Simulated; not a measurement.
# HfO2 monolayer (2H): phonon inputs changed

Wanted: the effect of changed and faulty phonon settings on HfO2 monolayer (2H).

Method: DFT PBEsol, scalar-relativistic, plane waves, PAW.

### Step 1. The starting structure

The cell holds 3 atoms: 1 Hf and 2 O. Its edges and angles: a = 3.084 Å, b = 3.084 Å, c = 28.700 Å, α = 90.0°, β = 90.0°, γ = 120.0°. Vacuum lies along c.

### Step 2. Modes at Γ

The cell comes from relaxations at this level that are not shown. The zone centre comes first: it holds the modes that light can see, as far as symmetry allows. The response to a homogeneous field gives the Born charges and the dielectric tensor, and its change with displacement the Raman tensors.

Contents of input.yaml:

```yaml
crystal:
  lattice:
    - [3.0837656031, 0.0, 0.0]
    - [-1.5418828015, 2.6706193516, 0.0]
    - [0.0, 0.0, 28.7]
  atoms:
    - { symbol: Hf, position: [0.3333333333, 0.6666666667, 0.3484320557] }
    - { symbol: O, position: [0.6666666667, 0.3333333333, 0.3887651227] }
    - { symbol: O, position: [0.6666666667, 0.3333333333, 0.3080989888] }
  periodic: [true, true, false]
kpoints:
  mp_grid: { grid: [12, 12, 1] }
hamiltonian:
  xc: pbesol
scf:
  occupations: { method: fixed }
output:
  eigenvalues: true
phonons:
  method: dfpt
  dielectric: true
  raman: true
```

Run with:

```sh
dft run input.yaml --threads 8 --pin off --max-ram 14336MiB --backend cpu --events-out ev --progress --plain --runs-dir out
```

Numbers of over 12 decimals in the logs are rounded to 6 here.

Output:

```text
Warning: phonons.dielectric: true without phonons.rigid_motions: the static dielectric tensor ε⁰ will be withheld (ε∞, Z* and the rows of modes are given); for a crystal or a slab, whose only rigid motions are the translations, set phonons.rigid_motions: translations
Warning: crystal.symmetry: narrowed to the stabiliser of the run's FFT grids — unitary ops 12 → 6. A phonons.method: dfpt run fills in the rows of the dynamical matrix that it does not solve by its symmetry operations, which is exact only for operations that map its FFT grids onto themselves: filled in by any other, the frequencies could depend on the order in which like atoms are typed, or, by more than the grids' own error, on where the crystal sits among the grids' points. Excluded: 6 operations. The run can therefore solve more perturbations, solve them on more k-points, or both, and cost more. [rest of the remark cut]
Engine: dft, aarch64-unknown-linux-gnu
Pseudopotentials: kind: paw
Pseudopotential: Hf, paw, valence charge 26, recommended cutoff 420 eV (normal), Hf.paw
Pseudopotential: O, paw, valence charge 6, recommended cutoff 420 eV (normal), O.paw
Functional definition: PBEsol
  exchange = pbesol_x
  correlation = pbesol_c
Crystal: 3 atoms, lattice volume = 236.361 Å³
Basis set: ecut = 420 eV, 4607 PW (Γ), exchange–correlation on 48×48×384 points (8 copies of the dense FFT grid, shifted against one another)
Bands: 23, of which v1, the nominal top of the filled ones, is band 19 counted from 1 (18 counted from 0)
Symmetry: 12 space group operations
k-points: 43 of 144 (irreducible under 2 space group operations, time reversal used)
Non-local potential: Hf, projectors of the file, l = 0: 3, l = 1: 2, l = 2: 2, l = 3: 3
Non-local potential: O, projectors of the file, l = 0: 2, l = 1: 2, l = 2: 1
PAW form: soft (Blöchl's): semilocal exchange-correlation on the pseudo side does not see the compensation charge
PAW frozen core: Hf, regenerated for the run's functional, and the local potential with it (the file was generated under x = pbe(κ = 0.804, μ = 0.219515), c = pbe(β = 0.066725))
PAW frozen core: O, regenerated for the run's functional, and the local potential with it (the file was generated under x = pbe(κ = 0.804, μ = 0.219515), c = pbe(β = 0.066725))
PAW one-centre angular grid: Hf, 590 points (default); XC on 64 Gauss nodes
PAW one-centre angular grid: O, 110 points (default); XC on 64 Gauss nodes
Initial density: superposition of atomic densities (neutral atoms: chi_scale 0, normalization atom), corrected by the library's trained network
Initial wavefunctions: pseudopotential atomic-orbital guess
Functional: x = pbesol(κ = 0.804, μ = 0.123457), c = pbesol(β = 0.046)
SCF iter   1: F=—  HF=-16722.853000 eV  |F-HF|=—  |Δ(HF+E_count)|=         —  Δρ=6.89e-3  dr2=8.37e-2  ethr=1.77e-3  ⟨swp⟩=7.0  Hψ=5893  notcnv=0  defer=85
preconditioner: auto → Resta (q_TF=auto, 2.012 Å⁻¹)  ε∞=1.7  [insulator: Δε(μ)=1.857 eV  Ē_g=17.494 eV  n_scr=18 (ndim 8)  ℏωp=14.5 eV  f_vac=0.824  ε∞_Penn≈1.7  vacuum switching on, ρ_ref=2.2e-2 e/Å³]
SCF iter   2: F=—  HF=-16722.842884 eV  |F-HF|=—  |Δ(HF+E_count)|=   1.01e-2  Δρ=3.72e-3  dr2=3.10e-2  ethr=2.20e-4  ⟨swp⟩=3.5  Hψ=2581  notcnv=0  defer=86
SCF iter   3: F=—  HF=-16722.836554 eV  |F-HF|=—  |Δ(HF+E_count)|=   6.33e-3  Δρ=1.47e-3  dr2=2.22e-3  ethr=8.16e-5  ⟨swp⟩=3.0  Hψ=1991  notcnv=0  defer=86
SCF iter   4: F=—  HF=-16722.836749 eV  |F-HF|=—  |Δ(HF+E_count)|=   1.95e-4  Δρ=2.94e-4  dr2=1.09e-4  ethr=5.84e-6  ⟨swp⟩=4.1  Hψ=2798  notcnv=0  defer=86
SCF iter   5: F=—  HF=-16722.836733 eV  |F-HF|=—  |Δ(HF+E_count)|=   1.56e-5  Δρ=1.08e-4  dr2=1.21e-5  ethr=2.88e-7  ⟨swp⟩=3.4  Hψ=2541  notcnv=0  defer=86
SCF iter   6: F=—  HF=-16722.836738 eV  |F-HF|=—  |Δ(HF+E_count)|=   5.12e-6  Δρ=2.34e-5  dr2=9.43e-7  ethr=3.19e-8  ⟨swp⟩=3.6  Hψ=2347  notcnv=0  defer=86
SCF iter   7: F=—  HF=-16722.836840 eV  |F-HF|=—  |Δ(HF+E_count)|=   1.02e-4  Δρ=6.56e-6  dr2=6.31e-8  ethr=2.48e-9  ⟨swp⟩=3.3  Hψ=2444  notcnv=0  defer=84
SCF iter   8: F=—  HF=-16722.836840 eV  |F-HF|=—  |Δ(HF+E_count)|=   4.01e-8  Δρ=1.40e-6  dr2=4.77e-9  ethr=1.66e-10  ⟨swp⟩=3.5  Hψ=2374  notcnv=0  defer=84
SCF iter   9: F=—  HF=-16722.836840 eV  |F-HF|=—  |Δ(HF+E_count)|=   1.15e-9  Δρ=4.31e-7  dr2=3.06e-10  ethr=1.26e-11  ⟨swp⟩=3.8  Hψ=2242  notcnv=0  defer=83
SCF iter  10: F=-16722.836840 eV  HF=-16722.836840 eV  |F-HF|=1.09e-11  |Δ(HF+E_count)|=  2.36e-10  Δρ=1.20e-7  dr2=1.59e-11  ethr=1.00e-12  ⟨swp⟩=20.0  Hψ=9773  notcnv=0
SCF 1 converged in 10 iterations: F = -16722.836840 eV  dr2 = 1.59e-11
  greatest PAW one-centre occupation: 0.999 electrons in one spin orbital (limit 2), on the Hf atom at site 0 (counted from 0), in its partial waves of l = 3
DFPT response loops at Γ: preconditioner auto → none (the input reference at scf.mixing.eps_inf says where Resta's filter doesn't serve); β = 0.50; Broyden in place of MSR1
── the response to a field inside a basis, on 12×12×1 k-points: an SCF that follows is theirs, and a resumed run solves both again ──
Bands: 20, of which v1, the nominal top of the filled ones, is band 19 counted from 1 (18 counted from 0)
k-points: 42 of 144 (irreducible under 2 space group operations, time reversal used)
Initial density: handed on by an earlier stage of this run
Initial wavefunctions: pseudopotential atomic-orbital guess (no wavefunctions were taken with the density)
Eigensolver: Dense (42 Hₖ)
SCF iter   1: F=—  HF=-16722.835215 eV  |F-HF|=—  |Δ(HF+E_count)|=         —  Δρ=1.80e-4  dr2=1.51e-5  ethr=1.00e-1
preconditioner: auto → Resta (q_TF=auto, 2.012 Å⁻¹)  ε∞=2.0  [insulator: Δε(μ)=2.028 eV  Ē_g=14.283 eV  n_scr=18 (ndim 8)  ℏωp=14.5 eV  f_vac=0.821  ε∞_Penn≈2.0  vacuum switching on, ρ_ref=1.5e-2 e/Å³]
SCF iter   2: F=—  HF=-16722.835213 eV  |F-HF|=—  |Δ(HF+E_count)|=   2.32e-6  Δρ=9.06e-5  dr2=1.10e-5  ethr=3.96e-8
SCF iter   3: F=—  HF=-16722.835212 eV  |F-HF|=—  |Δ(HF+E_count)|=   4.48e-7  Δρ=5.17e-5  dr2=1.85e-6  ethr=2.90e-8
SCF iter   4: F=—  HF=-16722.835212 eV  |F-HF|=—  |Δ(HF+E_count)|=   1.53e-7  Δρ=1.26e-5  dr2=1.41e-7  ethr=4.88e-9
SCF iter   5: F=—  HF=-16722.835213 eV  |F-HF|=—  |Δ(HF+E_count)|=   3.58e-8  Δρ=3.00e-6  dr2=1.21e-8  ethr=3.70e-10
SCF iter   6: F=—  HF=-16722.835213 eV  |F-HF|=—  |Δ(HF+E_count)|=   3.10e-9  Δρ=5.74e-7  dr2=4.81e-10  ethr=3.18e-11
SCF iter   7: F=-16722.835213 eV  HF=-16722.835213 eV  |F-HF|=3.64e-11  |Δ(HF+E_count)|=  3.20e-10  Δρ=6.58e-8  dr2=8.70e-12  ethr=1.27e-12
SCF 1 converged in 7 iterations: F = -16722.835213 eV  dr2 = 8.70e-12
DFPT response loops at Γ: mixed as the last ones told, above
DFPT response loops at Γ: mixed as the last ones told, above
DFPT response loops at Γ: mixed as the last ones told, above
SCF converged after 10 iterations
Free energy (F): -16722.836840 eV
Harris-Foulkes:  -16722.836840 eV  (|F-HF|=1.09e-11)
Internal energy: -16722.836840 eV  (E = F + TS)
E sigma→0 (E₀):  -16722.836840 eV
Fermi energy:    -8.226221 eV
--- Per-component energies (eV) ---
  E_band       = -858.201013
  E_kinetic    = 771.477215
  E_local      = -105057.336758  (includes V_loc(G=0)·N_el)
  E_nonlocal   = -1140.582524
  E_hartree    = 51835.947432
  E_xc         = -443.054439
  E_vxc        = -452.425269  (∫ρ·V_xc dr)
  E_paw        = -7111.778275  (= ΣΔE_a)
  E_vpaw       = 1348.766380  (= ΣTr[D̂ρ^β])
  E_aug_tail   = 0.004835  (compensation charges beyond the density's cutoff)
  E_ewald      = 44421.164006
  E_core_change = 1.321667  (= ΣΔE_core)
  E_smearing   = -0.000000  (= −TS)
  E_closure    = 0.000000  (closes the sum)
  Σ components = -16722.836840   (vs F -16722.836840, Δ=0.00e0)
--- Band table (eV; the first three rows and the last of 43) ---
  k-point 0: bands = [... 15 lower, -11.3960, -9.9750, -9.9750, -8.4475, -4.5764, -2.8026, -1.9908, -1.9908]
  k-point 1: bands = [... 15 lower, -11.2864, -10.0870, -10.0699, -8.3833, -4.4591, -2.9425, -1.9507, -1.6782]
  k-point 2: bands = [... 15 lower, -10.9879, -10.3482, -10.3148, -8.2862, -4.8179, -2.2678, -1.9305, -1.8124]
  k-point 42: bands = [... 15 lower, -11.2858, -10.2474, -9.9919, -8.3438, -6.2221, -2.3245, -0.9488, -0.0024]
--- Phonons (Γ-DFPT): 6 representative perturbations + reference, on 43 of 144 k-points (Σ response iterations 26) ---
  ASR residual: 1.682e-4 → 0.000e0 eV/Å²; symmetrization residual: 1.362e-5 eV/Å²
  The last average, over the group as it would stand without the narrowing to the FFT grids, took up to 2.715e-6 eV/Å² of the zone centre's force constants
  ASR residual per site (eV/Å²): 1.68e-4 6.66e-5 7.72e-5
  Γ frequencies (cm⁻¹): -173.50 -173.50 0.00 0.00 0.00 378.99 378.99 552.17 694.78
  ε∞ (high-frequency dielectric tensor):
        1.698309     0.000000     0.000000
        0.000000     1.698309     0.000000
        0.000000     0.000000     1.115975
  α∞ (the layer's polarisability for a field applied outside it; Å, Gaussian; ε∞ is over the cell's 28.700 Å):
        1.594850     0.000000     0.000000
        0.000000     1.594850     0.000000
        0.000000     0.000000     0.264872
  ε⁰ (static dielectric tensor): not given — the deck does not say what the cell's rigid motions are, and on a molecule in a box or a wire the rigid rotations would enter the sum over the modes at Γ. For a crystal or a slab, whose only rigid motions are the translations, set phonons.rigid_motions: translations.
  Born effective charges Z* (e; rows j = field, columns β = displacement):
    site 0:
         4.63981    0.00000    0.00000
         0.00000    4.63981    0.00000
         0.00000    0.00000    0.81702
    site 1:
        -2.31990   -0.00000    0.00000
        -0.00000   -2.31990    0.00000
         0.00000    0.00000   -0.40851
    site 2:
        -2.31990   -0.00000   -0.00000
        -0.00000   -2.31990   -0.00000
        -0.00000   -0.00000   -0.40851
  Z* charge neutrality: 5.522e-5 e pre-enforcement
  k-mesh period / interband length: 28.7 Å / 0.94 Å = 30.39 at k = (0.0000, 0.0000, 0.0000), direct gap 3.871 eV — 14 or more, which is no proof of convergence; an axis of the mesh has one division: compare the results on two meshes, or along an axis of vacuum in a longer cell
  Raman tensors (in the event stream and the table raman_tensors.tsv): an entry may err by 3.3e-2 Å², one of the second-order susceptibility by 3.0e-2 pm/V (basis, points and sum rule); their sum over the sites missed zero by 1.048e-4 Å² ahead of its enforcement
  optical modes at Γ without the LO–TO term, one row a degenerate level:
      ω (cm⁻¹)  modes    IR ((D/Å)²/amu)  static Raman (Å⁴/amu)  depolarisation
       -173.50      2             0.0000                 5.7303           0.750
        378.99      2            36.6087                33.0147           0.750
        552.17      1             0.5676                 0.0000               —
        694.78      1             0.0000               126.4825           0.103
```

Run time: 2.6 min. Hardware: 8 threads of Arm Neoverse V1, shared host; peak memory 3 GiB; 19 min of CPU time.

Numbers from this step:

```yaml
gap_on_the_k_mesh: 2.004 eV
sum_rule_residual_before_enforcement: 1.68e-4 eV/Å²
miss_of_the_charge_sum_rule: 5.52e-5 e
point_group: -6m2
area_per_atom: 2.745 Å²
highest_optical_mode_at_the_zone_centre_no_lo_to_term: 694.8 cm⁻¹
lowest_optical_zone_centre_mode: -173.5 cm⁻¹
largest_born_charge_third_of_the_trace: 3.366 e
```

Without the LO-TO term. Patterns of degenerate modes are one choice out of their space. The modes at Γ (shares of kinetic energy by element, %) (negative means imaginary):

| mode | frequency (cm⁻¹) | symmetry | Hf % | O % |
| --- | --- | --- | --- | --- |
| 1 | -173.5 | E'' | 0 | 100 |
| 2 | -173.5 | E'' | 0 | 100 |
| 3 | 0.0 | acoustic | 85 | 15 |
| 4 | 0.0 | acoustic | 85 | 15 |
| 5 | 0.0 | acoustic | 85 | 15 |
| 6 | 379.0 | E' | 15 | 85 |
| 7 | 379.0 | E' | 15 | 85 |
| 8 | 552.2 | A2'' | 15 | 85 |
| 9 | 694.8 | A1' | 0 | 100 |

Displacements in mode 1 (-173.5 cm⁻¹), the largest set to 1:
```
Hf1  0.00  0.00  0.00
O2   0.73  1.00  0.00
O3  -0.73 -1.00  0.00
```

Displacements in mode 7 (379.0 cm⁻¹), the largest set to 1:
```
Hf1  0.00 -0.18  0.00
O2   0.00  1.00  0.00
O3   0.00  1.00  0.00
```

Before it was imposed, the acoustic sum rule was missed by 1.7e-4 eV/Å² and the charge sum rule by 5.5e-5 e. Small misses are needed for a sound result but don't prove that mesh and cutoff are converged. The lowest optical mode is imaginary, 173.5i cm⁻¹, so the energy falls along it.

### Step 3. Response at finite wavevector

Stability and thermal properties need the whole zone. Linear response on a 6×6×1 q mesh gives force constants as far as a supercell of that size would, and the tensors from the zone-centre run are typed in so that the long-range dipole term is interpolated apart.

input.yaml, the sections that differ from step 2:

```yaml
phonons:
  method: dfpt
  qmesh: [6, 6, 1]
  temperatures: { t_max: 1000, t_step: 50 }
  qpath:
    path:
      - [0.0, 0.0, 0.0]
      - [0.5, 0.0, 0.0]
      - [0.33333333, 0.33333333, 0.0]
      - [0.0, 0.0, 0.0]
    npoints: 10
  isolated: true
  non_analytic_term:
    high_frequency_dielectric_tensor: [[1.6983, 0.0, 0.0], [0.0, 1.6983, 0.0], [0.0, 0.0, 1.116]]
    born_effective_charges:
      - { species: Hf, tensor: [[4.6398, 0.0, 0.0], [0.0, 4.6398, 0.0], [0.0, 0.0, 0.817]] }
      - { species: O, tensor: [[-2.3199, 0.0, 0.0], [0.0, -2.3199, 0.0], [0.0, 0.0, -0.4085]] }
      - { species: O, tensor: [[-2.3199, 0.0, 0.0], [0.0, -2.3199, 0.0], [0.0, 0.0, -0.4085]] }
    source: "zone-centre run at this cell"
# crystal, kpoints, hamiltonian, scf, output: as in step 2
```

Output:

```text
Warning: phonons: the dynamical matrix that this run interpolates holds no multipole term above the dipole-dipole one, and a site of this crystal is no centre of inversion, so its interpolated transverse optical and acoustic branches and sound speeds can stay off near Gamma, and the density of states and the thermodynamics with them. What a run solves at a wave vector of phonons.qpoints, Gamma apart, where the deck admits one, is free of this, and under fd what a larger phonons.supercell samples
[...]
Crystal: 3 atoms, lattice volume = 236.361 Å³
Basis set: ecut = 420 eV, 4607 PW (Γ), exchange–correlation on 48×48×384 points (8 copies of the dense FFT grid, shifted against one another)
Bands: 23, of which v1, the nominal top of the filled ones, is band 19 counted from 1 (18 counted from 0)
Symmetry: 12 space group operations
k-points: 19 of 144 (irreducible under 6 space group operations, time reversal used)
[...]
SCF iter   1: F=—  HF=-16722.852973 eV  |F-HF|=—  |Δ(HF+E_count)|=         —  Δρ=6.91e-3  dr2=8.41e-2  ethr=1.77e-3  ⟨swp⟩=6.9  Hψ=2603  notcnv=0  defer=38
[...]
SCF iter  11: F=-16722.836840 eV  HF=-16722.836840 eV  |F-HF|=1.82e-11  |Δ(HF+E_count)|=  1.82e-11  Δρ=3.17e-8  dr2=1.86e-12  ethr=1.00e-12  ⟨swp⟩=18.0  Hψ=3944  notcnv=0
SCF 1 converged in 11 iterations: F = -16722.836840 eV  dr2 = 1.86e-12
[...]
NSCF: frozen V_eff on 19 k-points
[...]
DFPT response loops at q = (0, 0, 0) (fractional): preconditioner auto → none (the input reference at scf.mixing.eps_inf says where Resta's filter doesn't serve); β = 0.50; Broyden in place of MSR1
[...]
SCF converged after 11 iterations
Free energy (F): -16722.836840 eV
[...]
Internal energy: -16722.836840 eV  (E = F + TS)
E sigma→0 (E₀):  -16722.836840 eV
Fermi energy:    -8.226220 eV
[...]
--- Band table (eV; the first three rows and the last of 19) ---
  k-point 0: bands = [... 15 lower, -11.3960, -9.9750, -9.9750, -8.4475, -4.5764, -2.8026, -1.9908, -1.9908]
  k-point 1: bands = [... 15 lower, -11.2864, -10.0870, -10.0699, -8.3833, -4.4591, -2.9425, -1.9507, -1.6782]
  k-point 2: bands = [... 15 lower, -10.9879, -10.3482, -10.3148, -8.2862, -4.8179, -2.2678, -1.9305, -1.8124]
  k-point 18: bands = [... 15 lower, -11.0607, -10.8521, -9.6830, -8.4812, -6.1270, -3.1638, -0.3720, 0.7561]
--- Phonons (Γ-DFPT): 6 representative perturbations + reference (Σ response iterations 24) ---
  ASR residual: 4.544e-5 → 0.000e0 eV/Å²; symmetrization residual: 1.549e-6 eV/Å²
[...]
ASR residual per site (eV/Å²): 4.54e-5 3.82e-5 3.78e-5
  Γ frequencies (cm⁻¹): -173.50 -173.50 0.00 0.00 0.00 378.99 378.99 552.17 694.78
--- Phonons (arbitrary-q DFPT): 7 irreducible q on the 6×6×1 mesh ---
  q = [0.0000, 0.0000, 0.0000] (star 1, of the zone-centre solve; hermiticity 1.02e-7, symmetrization 8.22e-11, taken by the last average 4.09e-8): -173.50 -173.50 -0.00 0.00 0.00 378.99 378.99 552.17 694.78
  q = [0.0000, 0.1667, 0.0000] (star 6, 9 solved perturbations on 78 of 144 k-point pairs; hermiticity 1.46e-7, symmetrization 1.43e-10, taken by the last average 1.67e-8): -82.52 -70.95 66.97 74.10 129.82 362.07 508.04 551.27 688.64
[...]
q = [0.1667, 0.1667, 0.0000] (star 6, 6 solved perturbations in 666 linear systems a pass and spin channel, the states on 144 of 144 k-point pairs; hermiticity 9.15e-8, symmetrization 2.14e-11, taken by the last average 3.54e-7): -73.09 131.40 137.42 199.09 239.74 341.90 467.78 550.44 680.98
[...]
sum rule: each row above includes the acoustic sum rule's correction from the zone centre's row sums; it moved no ω² by more than (0.81 cm⁻¹)²
  mesh force constants: q→R imaginary residual 4.84e-19; ASR residual 4.544e-5 → 0.000e0 eV/Å²; symmetrization residual 7.105e-15 eV/Å²
  interpolated dispersion: 31 rows × 9 modes
  density of states and harmonic sums: on the 24×24×1 q-mesh, interpolated from the force constants of a 6×6×1 supercell (with the dipole–dipole term of supplied tensors)
  largest difference from the sums on the solved wave vectors: F 4.04e-2 eV, S 5.30e-5 and C_V 1.25e-5 eV/K
  zero-point energy: 0.172720 eV/cell   skipped modes (ω ≤ 0): 74, of them read as no rigid motion or as one in doubt: 71 (1.127e0 modes/cell left out, lowest -173.50 cm⁻¹)   left out of the sums: 1.26e-1 of the cell's modes: C_V's classical limit lies that fraction below 3 k_B per atom; for a crystal, a wire or a layer, F and S can be off by more, and a phonons.interpolated_qmesh denser along its periods is the remedy for the sampling
```

It took 6.9 min on 8 threads; peak memory 2.2 GiB; 52 min of CPU time.

Numbers from this step:

```yaml
sum_rule_residual_before_enforcement: 4.54e-5 eV/Å²
lowest_frequency_on_the_path: -173.5 cm⁻¹
highest_frequency_on_the_path_or_at_a_solved_wavevector: 694.8 cm⁻¹
lowest_mode_on_the_q_mesh_acoustic_modes_at_gamma_apart: -173.5 cm⁻¹
```

Frequencies (cm⁻¹) solved at each irreducible wavevector; negative means imaginary. Frequencies by wavevector, by row:

| q in reciprocal lattice units | star | mode 1 | mode 2 | mode 3 | mode 4 | mode 5 | mode 6 | mode 7 | mode 8 | mode 9 |
| --- | --- | --- | --- | --- | --- | --- | --- | --- | --- | --- |
| 0 0 0 | 1 | -173.5 | -173.5 | 0 | 0 | 0 | 379 | 379 | 552.2 | 694.8 |
| 0 0.1667 0 | 6 | -82.5 | -71 | 67 | 74.1 | 129.8 | 362.1 | 508 | 551.3 | 688.6 |
| 0 0.3333 0 | 6 | -80.7 | 124 | 208.8 | 234.2 | 249.1 | 326.5 | 454.9 | 549 | 679.3 |
| 0 -0.5 0 | 3 | -92.8 | 149.9 | 260 | 277.4 | 305.9 | 306.6 | 429.6 | 540.5 | 675.1 |
| 0.1667 0.1667 0 | 6 | -73.1 | 131.4 | 137.4 | 199.1 | 239.7 | 341.9 | 467.8 | 550.4 | 681 |
| 0.1667 0.3333 0 | 12 | -95 | 182.5 | 210.3 | 253.6 | 330.9 | 332 | 432.2 | 535.1 | 673.8 |
| 0.3333 0.3333 0 | 2 | -106 | 205.3 | 230.8 | 241.5 | 351.3 | 365.6 | 422 | 520.2 | 670.4 |

Symmetry leaves 7 wavevectors to solve. The lowest mode among them, the acoustic zeros apart, lies at Γ and is imaginary, 173.5i cm⁻¹, so the energy falls along it.

(Part 1 of 2 ends here.)

[Logs are printed without paths, hosts, clocks, repeated set-up lines and the standing remarks that a program may print on its own settings, such as how far it seeks lower states.]

[Hosts, paths, dates, database ids (printed as entryN), source tags and the programs' standing remarks are cut or masked in the printed files.]
